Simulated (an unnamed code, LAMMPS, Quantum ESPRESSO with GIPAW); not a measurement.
# NMR parameters of a model of borosilicate glass, Si4B6Ca2O19

Aim: build a small model, relax it by DFT, and compute the NMR parameters of every atom, sorted by its surroundings. The system is a borosilicate glass of 31 atoms, Si4B6Ca2O19. Measured values for like units in real glasses exist for 11B in B[3] and 11B in B[4]; they stand at the end.

### Step 1. Making the glass

A disordered network takes many picoseconds of dynamics to form, which is cheap only with a classical potential.

4 SiO2, 3 B2O3 and 2 CaO are placed at random in a cube, melted at 3000 K and cooled at 20 K/ps under a pair potential with partial charges, then annealed from 600 K and put through a short minimisation. The parameters are a working set for making starting structures, not a validated force field for this composition.

glass.data

```
glass

31 atoms
4 atom types

0 7.5067 xlo xhi
0 7.5067 ylo yhi
0 7.5067 zlo zhi

Masses

1 28.085 # Si
2 10.810 # B
3 40.078 # Ca
4 15.999 # O

Atoms # charge

1 1 1.8900 1.9086 5.7597 3.3916
2 1 1.8900 2.8823 5.5797 5.4665
3 1 1.8900 4.1576 3.1364 5.4225
4 1 1.8900 1.8497 0.9053 3.7408
5 2 1.4175 6.3478 1.6892 5.2220
6 2 1.4175 2.9078 3.1219 1.2459
7 2 1.4175 1.9074 1.4393 6.9719
8 2 1.4175 7.3764 4.6465 6.7500
9 2 1.4175 5.8803 3.8321 0.4942
10 2 1.4175 0.0584 6.0392 0.3657
11 3 0.9450 6.8601 6.3463 6.0318
12 3 0.9450 1.5511 2.2589 5.4414
13 4 -0.9450 5.1713 4.8562 6.1256
14 4 -0.9450 0.2445 2.9143 4.2665
15 4 -0.9450 4.5147 4.5088 4.2609
16 4 -0.9450 6.0342 6.0888 4.1954
17 4 -0.9450 0.5512 0.2544 5.6365
18 4 -0.9450 6.0599 7.4745 3.0184
19 4 -0.9450 6.3084 4.2531 3.8864
20 4 -0.9450 3.5642 7.3106 6.8807
21 4 -0.9450 5.2693 0.9214 1.6943
22 4 -0.9450 4.2182 2.7663 2.3551
23 4 -0.9450 0.9243 7.3877 2.2452
24 4 -0.9450 2.2167 5.0689 0.2647
[... 4 lines left out ...]
29 4 -0.9450 0.6236 2.2642 0.4162
30 4 -0.9450 5.3181 6.8221 7.2970
31 4 -0.9450 1.2637 4.1016 2.2021
```

in.glass

```
units metal
atom_style charge
boundary p p p
read_data glass.data
pair_style hybrid/overlay coul/dsf 0.25 8.0 buck 7.0 pedone 4.0
pair_coeff * * coul/dsf
pair_coeff 1 1 pedone 0.0 1.0 1.0 20.0 # short-range wall
pair_coeff 1 2 buck 337.7 0.29 0.0 # Si-B
pair_coeff 1 2 pedone 0.0 1.0 1.0 20.0 # short-range wall
pair_coeff 1 3 pedone 0.0 1.0 1.0 20.0 # short-range wall
pair_coeff 1 4 buck 50306.1 0.161 46.2978 # Si-O
pair_coeff 1 4 pedone 0.0 1.0 1.0 0.3 # short-range wall
pair_coeff 2 2 buck 484.4 0.35 0.0 # B-B
pair_coeff 2 2 pedone 0.0 1.0 1.0 20.0 # short-range wall
pair_coeff 2 3 pedone 0.0 1.0 1.0 20.0 # short-range wall
pair_coeff 2 4 buck 206941.81 0.124 35.0018 # B-O
pair_coeff 2 4 pedone 0.0 1.0 1.0 0.3 # short-range wall
pair_coeff 3 3 pedone 0.0 1.0 1.0 20.0 # short-range wall
pair_coeff 3 4 buck 155667.7 0.178 42.2597 # Ca-O
pair_coeff 3 4 pedone 0.0 1.0 1.0 0.3 # short-range wall
pair_coeff 4 4 buck 9022.79 0.265 85.0921 # O-O
pair_coeff 4 4 pedone 0.0 1.0 1.0 30.0 # short-range wall
neigh_modify every 1 delay 0 check yes one 4000
minimize 1e-6 1e-6 300 3000
reset_timestep 0
timestep 0.001
velocity all create 3000 6062 mom yes rot yes
thermo_style custom step temp pe press vol density
thermo 5000
fix 1 all nvt temp 3000 3000 0.1
run 20000
unfix 1
timestep 0.002
thermo 5625
dump 1 all custom 13500 quench.dump id type xs ys zs
dump_modify 1 sort id
fix 2 all nvt temp 3000 300 0.1
run 67500
unfix 2
undump 1
thermo 2500
fix 3 all nvt temp 600 300 0.1
run 15000
unfix 3

minimize 1e-10 1e-8 2000 20000
write_dump all custom final.dump id type xs ys zs modify sort id
```

On the command line:

```console
$ lmp -in in.glass -log none -nocite
```

Numbers of over 12 decimals in the logs are rounded to 6 here.

The program printed:

```text
LAMMPS
  orthogonal box = (0 0 0) to (7.5067 7.5067 7.5067)
  31 atoms
   Step          Temp          E_pair         E_mol          TotEng         Press
         0   0             -49.351835      0             -49.351835      742847.05
       130   0             -339.64317      0             -339.64317     -49029.484
Minimization stats:
  Stopping criterion = linesearch alpha is zero
  Energy initial, next-to-last, final =
     -49.351835  -339.643174727163  -339.643174727163
   Step          Temp          PotEng         Press          Volume        Density
         0   3000          -339.64317     -19654.403      423.00664      2.2035634
      5000   3466.2038     -330.97119      589.94766      423.00664      2.2035634
     10000   2735.5789     -326.96179      24790.09       423.00664      2.2035634
     15000   2874.6203     -329.77002      37201.903      423.00664      2.2035634
     20000   3484.3477     -330.17754      63841.591      423.00664      2.2035634
   Step          Temp          PotEng         Press          Volume        Density
     20000   3484.3477     -330.17754      63841.591      423.00664      2.2035634
     22500   2152.9514     -326.9567       13147.453      423.00664      2.2035634
     28125   2759.953      -329.48088     -56614.43       423.00664      2.2035634
     33750   1748.6923     -331.23483      12064.343      423.00664      2.2035634
     39375   2115.0414     -333.16655     -5528.0783      423.00664      2.2035634
     45000   2070.6609     -332.76052     -56755.013      423.00664      2.2035634
     50625   1997.8499     -335.72326      18431.314      423.00664      2.2035634
     56250   1834.6628     -338.17402     -13917.852      423.00664      2.2035634
     61875   1229.5842     -338.24379      25644.255      423.00664      2.2035634
     67500   878.48242     -338.62673      817.73685      423.00664      2.2035634
     73125   818.86034     -339.88774     -40290.262      423.00664      2.2035634
     78750   534.30912     -341.83092     -43540.29       423.00664      2.2035634
     84375   488.83671     -342.28754     -14925.261      423.00664      2.2035634
     87500   325.02145     -343.05009     -12934.285      423.00664      2.2035634
   Step          Temp          PotEng         Press          Volume        Density
     87500   325.02145     -343.05009     -12934.285      423.00664      2.2035634
     90000   441.54586     -341.1739       2926.2786      423.00664      2.2035634
     92500   361.68878     -341.92081     -22299.58       423.00664      2.2035634
     95000   368.53197     -341.94884      16344.194      423.00664      2.2035634
     97500   364.04311     -342.08111     -25640.368      423.00664      2.2035634
    100000   399.52438     -342.35364     -12755.139      423.00664      2.2035634
    102500   327.66889     -342.82366     -22334.177      423.00664      2.2035634
   Step          Temp          PotEng         Press          Volume        Density
    102500   327.66889     -342.82366     -22334.177      423.00664      2.2035634
    102538   327.66889     -343.84131     -21320.121      423.00664      2.2035634
Minimization stats:
  Stopping criterion = linesearch alpha is zero
  Energy initial, next-to-last, final =
     -342.823663797608  -343.841314630273  -343.841314630273
```

### Step 2. Relaxation by DFT

NMR parameters follow bond lengths and angles closely, so the start is relaxed by DFT first. Cell and atoms are free.

This step: DFT, PBE, plane waves, PAW, scalar-relativistic, relaxation; PAW set soft_1 (unnamed code).

input.yaml

```yaml
crystal:
  lattice:
    - [7.5067, 0.0, 0.0]
    - [0.0, 7.5067, 0.0]
    - [0.0, 0.0, 7.5067]
  atoms:
    - { symbol: Si, position: [0.523386, 0.754592, 0.589374] }
    - { symbol: Si, position: [0.6357, 0.708448, 0.186241] }
    - { symbol: Si, position: [0.024697, 0.019074, 0.75464] }
    - { symbol: Si, position: [0.711912, 0.079032, 0.013048] }
    - { symbol: B, position: [0.391888, 0.08512, 0.788374] }
    - { symbol: B, position: [0.068468, 0.512869, 0.390902] }
    - { symbol: B, position: [0.08673, 0.140831, 0.391986] }
    - { symbol: B, position: [0.708487, 0.369865, 0.278949] }
    - { symbol: B, position: [0.914644, 0.707871, 0.666579] }
    - { symbol: B, position: [0.477313, 0.381159, 0.567995] }
    - { symbol: Ca, position: [0.296201, 0.337551, 0.07581] }
    - { symbol: Ca, position: [0.235895, 0.823514, 0.057811] }
    - { symbol: O, position: [0.48858, 0.619416, 0.055164] }
    - { symbol: O, position: [0.176434, 0.072806, 0.246319] }
    - { symbol: O, position: [0.583861, 0.354872, 0.416713] }
    - { symbol: O, position: [0.543216, 0.780894, 0.371931] }
    - { symbol: O, position: [0.5065, 0.102132, 0.945984] }
    - { symbol: O, position: [0.059461, 0.325762, 0.39991] }
    - { symbol: O, position: [0.425612, 0.915154, 0.69764] }
    - { symbol: O, position: [0.732773, 0.877996, 0.09273] }
    - { symbol: O, position: [0.014361, 0.802757, 0.792176] }
    - { symbol: O, position: [0.746787, 0.2263, 0.169148] }
    - { symbol: O, position: [0.422479, 0.236343, 0.668844] }
    - { symbol: O, position: [0.767809, 0.541657, 0.239694] }
    - { symbol: O, position: [0.850314, 0.106814, 0.848008] }
    - { symbol: O, position: [0.731082, 0.734592, 0.66014] }
    - { symbol: O, position: [0.433518, 0.555968, 0.613201] }
    - { symbol: O, position: [0.204855, 0.091299, 0.848561] }
    - { symbol: O, position: [0.160321, 0.585404, 0.248884] }
    - { symbol: O, position: [0.0319, 0.041156, 0.538977] }
    - { symbol: O, position: [0.00022, 0.610072, 0.53432] }
  symmetry: { detect: false }
kpoints:
  mp_grid: { grid: [2, 2, 2] }
scf:
  occupations: { method: fermi_dirac, width: 0.05 }
hamiltonian:
  xc: pbe
  pseudopotentials: { kind: paw, paw: { folder: soft_1 } }
output:
  forces: true
  stress: true
relax:
  f_tol: 0.04
  max_steps: 100
  escape_saddle: false
  cell: { stress_tol: 0.4, fix: [] }
```

On the command line:

```console
$ dft run input.yaml --threads 4 --pin off --max-ram 14336MiB --backend cpu --events-out ev --progress --plain --runs-dir out
```

The program printed:

```text
Engine: dft, aarch64-unknown-linux-gnu
Pseudopotentials: kind: paw
Pseudopotential: Si, paw, valence charge 4, recommended cutoff 420 eV (normal), soft_1/Si.paw
Pseudopotential: B, paw, valence charge 3, recommended cutoff 420 eV (normal), soft_1/B.paw
Pseudopotential: Ca, paw, valence charge 10, recommended cutoff 420 eV (normal), soft_1/Ca.paw
Pseudopotential: O, paw, valence charge 6, recommended cutoff 420 eV (normal), soft_1/O.paw
Functional definition: PBE
  parameter kappa = 0.804
  parameter beta = 0.066725
  exchange = pbe_x(kappa = kappa, mu = beta*pi^2/3)
  correlation = pbe_c(beta = beta)
Crystal: 31 atoms, lattice volume = 423.007 Å³
Basis set: ecut = 420 eV, 8289 PW (Γ), exchange–correlation on 108×108×108 points (8 copies of the dense FFT grid, shifted against one another)
Bands: 115, of which v1, the nominal top of the filled ones, is band 84 counted from 1 (83 counted from 0)
Symmetry: 1 space group operations
k-points: 8
Non-local potential: Si, projectors of the file, l = 0: 2, l = 1: 2, l = 2: 1
Non-local potential: B, projectors of the file, l = 0: 2, l = 1: 2, l = 2: 1
Non-local potential: Ca, projectors of the file, l = 0: 3, l = 1: 2, l = 2: 2
Non-local potential: O, projectors of the file, l = 0: 2, l = 1: 2, l = 2: 1
PAW form: soft (Blöchl's): semilocal exchange-correlation on the pseudo side does not see the compensation charge
PAW one-centre angular grid: Si, 110 points (default); XC on 64 Gauss nodes
PAW one-centre angular grid: B, 110 points (default); XC on 64 Gauss nodes
PAW one-centre angular grid: Ca, 110 points (default); XC on 64 Gauss nodes
PAW one-centre angular grid: O, 110 points (default); XC on 64 Gauss nodes
Initial density: superposition of atomic densities (chi_scale 0.1, normalization cell, long waves kept (reshape's long-wave potential 0.57 eV rms))
Initial wavefunctions: pseudopotential atomic-orbital guess
Functional: x = pbe(κ = 0.804, μ = 0.219515), c = pbe(β = 0.066725)
SCF iter   1: F=—  HF=-17941.257792 eV  |F-HF|=—  |Δ(HF+E_count)|=         —  Δρ=9.93e-2  dr2=4.88e1  ethr=3.10e-3  ⟨swp⟩=10.5  Hψ=5396  notcnv=0  defer=83
preconditioner: auto → Resta (q_TF=auto, 2.339 Å⁻¹)  ε∞=3.5  [insulator: Δε(μ)=1.441 eV  Ē_g=13.992 eV  σ=0.050 eV  W_gap=1.00  n_scr=80 (ndim 8)  ℏωp=22.3 eV  f_vac=0.090  D(μ)=0.00/eV (n_scr^D=0)  ε∞_Penn≈3.5]
SCF iter   2: F=—  HF=-17927.942531 eV  |F-HF|=—  |Δ(HF+E_count)|=    1.33e1  Δρ=4.00e-2  dr2=9.08e0  ethr=3.10e-3  ⟨swp⟩=4.0  Hψ=1951  notcnv=0  defer=165
SCF iter   3: F=—  HF=-17925.666064 eV  |F-HF|=—  |Δ(HF+E_count)|=    2.28e0  Δρ=1.67e-2  dr2=2.09e0  ethr=3.10e-3  ⟨swp⟩=3.6  Hψ=2646  notcnv=0  defer=202
SCF iter   4: F=—  HF=-17925.174497 eV  |F-HF|=—  |Δ(HF+E_count)|=   4.92e-1  Δρ=7.92e-3  dr2=2.47e-1  ethr=1.24e-3  ⟨swp⟩=4.4  Hψ=2017  notcnv=0  defer=196
SCF iter   5: F=—  HF=-17925.162586 eV  |F-HF|=—  |Δ(HF+E_count)|=   1.19e-2  Δρ=3.78e-3  dr2=6.57e-2  ethr=1.47e-4  ⟨swp⟩=3.6  Hψ=1299  notcnv=0  defer=196
SCF iter   6: F=—  HF=-17925.164111 eV  |F-HF|=—  |Δ(HF+E_count)|=   1.53e-3  Δρ=1.05e-3  dr2=6.32e-3  ethr=3.91e-5  ⟨swp⟩=2.9  Hψ=1440  notcnv=0  defer=193
SCF iter   7: F=—  HF=-17925.170066 eV  |F-HF|=—  |Δ(HF+E_count)|=   5.95e-3  Δρ=4.97e-4  dr2=8.78e-4  ethr=3.76e-6  ⟨swp⟩=2.1  Hψ=1435  notcnv=0  defer=193
SCF iter   8: F=—  HF=-17925.170252 eV  |F-HF|=—  |Δ(HF+E_count)|=   1.86e-4  Δρ=1.89e-4  dr2=1.52e-4  ethr=5.23e-7  ⟨swp⟩=2.0  Hψ=1308  notcnv=0  defer=193
SCF iter   9: F=—  HF=-17925.170339 eV  |F-HF|=—  |Δ(HF+E_count)|=   8.73e-5  Δρ=5.83e-5  dr2=1.86e-5  ethr=9.04e-8  ⟨swp⟩=2.0  Hψ=1232  notcnv=0  defer=193
SCF iter  10: F=—  HF=-17925.170854 eV  |F-HF|=—  |Δ(HF+E_count)|=   5.15e-4  Δρ=6.25e-5  dr2=1.33e-5  ethr=1.10e-8  ⟨swp⟩=2.0  Hψ=1312  notcnv=0  defer=193
[...]
SCF converged after 4 iterations
Free energy (F): -17927.891956 eV
Harris-Foulkes:  -17927.891956 eV  (|F-HF|=7.68e-10)
Internal energy: -17927.891956 eV  (E = F + TS)
E sigma→0 (E₀):  -17927.891956 eV
Fermi energy:    4.813465 eV
--- Per-component energies (eV) ---
  E_band       = -1091.072203
  E_kinetic    = 4224.516136
  E_local      = -12385.697989  (includes V_loc(G=0)·N_el)
  E_nonlocal   = 1315.093665
  E_hartree    = 4622.006489
  E_xc         = -2039.521026
  E_vxc        = -2476.415176  (∫ρ·V_xc dr)
  E_paw        = -7355.529087  (= ΣΔE_a)
  E_vpaw       = -1012.596406  (= ΣTr[D̂ρ^β])
  E_aug_tail   = 0.015416  (compensation charges beyond the density's cutoff)
  E_ewald      = -6308.775560
  E_smearing   = -0.000000  (= −TS)
  E_closure    = -0.000000  (closes the sum)
  Σ components = -17927.891956   (vs F -17927.891956, Δ=0.00e0)
--- Forces (eV/Å), atoms counted from 1 ---
  atom   1  Si    -0.00672069    -0.00041449    -0.02483450
  atom   2  Si     0.01749257     0.01758475     0.01609885
  atom   3  Si     0.00634340    -0.00489516     0.01788588
  atom   4  Si     0.02956098    -0.00702063     0.00754658
  atom   5  B     -0.00393725     0.01572289    -0.02960027
  atom   6  B      0.02244288    -0.01826209     0.02040286
  atom   7  B     -0.02388385    -0.00356086     0.00750833
  atom   8  B      0.00520419    -0.01357722    -0.01525135
  atom   9  B     -0.01675786    -0.01781511     0.00534554
  atom  10  B      0.00564644    -0.00428654    -0.01886578
  atom  11  Ca    -0.00788013     0.00239024     0.00205109
  atom  12  Ca    -0.00994282     0.00399986    -0.00977511
  atom  13  O     -0.01691782    -0.01612282     0.00906233
  atom  14  O      0.00858668     0.01124242     0.00199395
[...]
atom  27  O      0.00307270    -0.00545166     0.00280583
  atom  28  O      0.00683492    -0.01098287     0.00819165
  atom  29  O     -0.01075200     0.01767762    -0.00672617
  atom  30  O      0.01861945     0.01120578    -0.00348295
  atom  31  O      0.00031023    -0.00202835    -0.01753901
  max |Σ_I F_I| component: 2.06e-5 eV/Å
--- Stress (GPa, compression-positive) ---
        0.031828      -0.013863       0.093459
       -0.013859      -0.004354      -0.005504
        0.093457      -0.005513       0.061883
  P = ⅓ Tr σ = 0.0298 GPa (0.298 kbar)
--- Relaxed structure (28 steps of the walk, 24 accepted, 2 SCFs on fresh bases) ---
  F+E_penalty+E_count = -17927.89195587 eV   max|allowed force component| = 2.960e-2 eV/Å   (the final SCF, on the basis selected at the relaxed cell)
  cell:  # Å, volume = 411.0143 Å³
    - [7.630140, -0.030202, 0.363399]
    - [-0.030202, 7.134337, 0.011469]
    - [0.363399, 0.011469, 7.567871]
  atoms:
    - { symbol: Si, position: [0.541420, 0.749668, 0.566547] }
    - { symbol: Si, position: [0.607535, 0.672073, 0.180614] }
    - { symbol: Si, position: [0.050974, 0.017795, 0.762208] }
    - { symbol: Si, position: [0.714229, 0.033428, 0.025500] }
    - { symbol: B, position: [0.411196, 0.052945, 0.809603] }
    - { symbol: B, position: [0.037625, 0.554924, 0.318635] }
    - { symbol: B, position: [0.106771, 0.228335, 0.418742] }
    - { symbol: B, position: [0.675105, 0.311168, 0.309823] }
    - { symbol: B, position: [0.924898, 0.751460, 0.574665] }
    - { symbol: B, position: [0.496563, 0.354440, 0.610914] }
    - { symbol: Ca, position: [0.286231, 0.357774, 0.031780] }
    - { symbol: Ca, position: [0.242830, 0.856551, 0.169292] }
    - { symbol: O, position: [0.452800, 0.617081, 0.064301] }
    - { symbol: O, position: [0.198878, 0.163030, 0.271935] }
    - { symbol: O, position: [0.594324, 0.264928, 0.474247] }
    - { symbol: O, position: [0.510741, 0.788655, 0.356456] }
    - { symbol: O, position: [0.511033, 0.044264, 0.970180] }
    - { symbol: O, position: [0.019775, 0.400176, 0.431221] }
    - { symbol: O, position: [0.446640, 0.914454, 0.679617] }
    - { symbol: O, position: [0.754520, 0.818619, 0.085266] }
    - { symbol: O, position: [0.021569, 0.797551, 0.713119] }
    - { symbol: O, position: [0.724027, 0.168230, 0.197016] }
    - { symbol: O, position: [0.424151, 0.251406, 0.751885] }
    - { symbol: O, position: [0.709301, 0.493039, 0.256273] }
    - { symbol: O, position: [0.871807, 0.096906, 0.875152] }
    - { symbol: O, position: [0.747090, 0.739429, 0.603705] }
    - { symbol: O, position: [0.457276, 0.542462, 0.617422] }
    - { symbol: O, position: [0.215751, 0.035183, 0.889199] }
    - { symbol: O, position: [0.099314, 0.565668, 0.148791] }
    - { symbol: O, position: [0.090986, 0.130348, 0.579380] }
    - { symbol: O, position: [0.010046, 0.729332, 0.406563] }
```

Run time: 3.5 min. Hardware: 4 threads of Arm Neoverse V1, shared host; peak memory 1.4 GiB; 14 min of CPU time.

(Part 1 of 3 ends here.)

[Banner, clock, file and message-heading lines were taken out of the pw.x and gipaw.x logs.]

[Logs are printed without paths, hosts, clocks, repeated set-up lines and the standing remarks that a program may print on its own settings, such as how far it seeks lower states.]

[Hosts, paths, dates, database ids (printed as entryN), source tags and the programs' standing remarks are cut or masked in the printed files.]

[Where a shifted k mesh is named, it is that of the shielding runs; field gradients and relaxations by the unnamed code can have run on the unshifted mesh.]

[This study's Quantum ESPRESSO runs used a patched development version (8.0dev).]
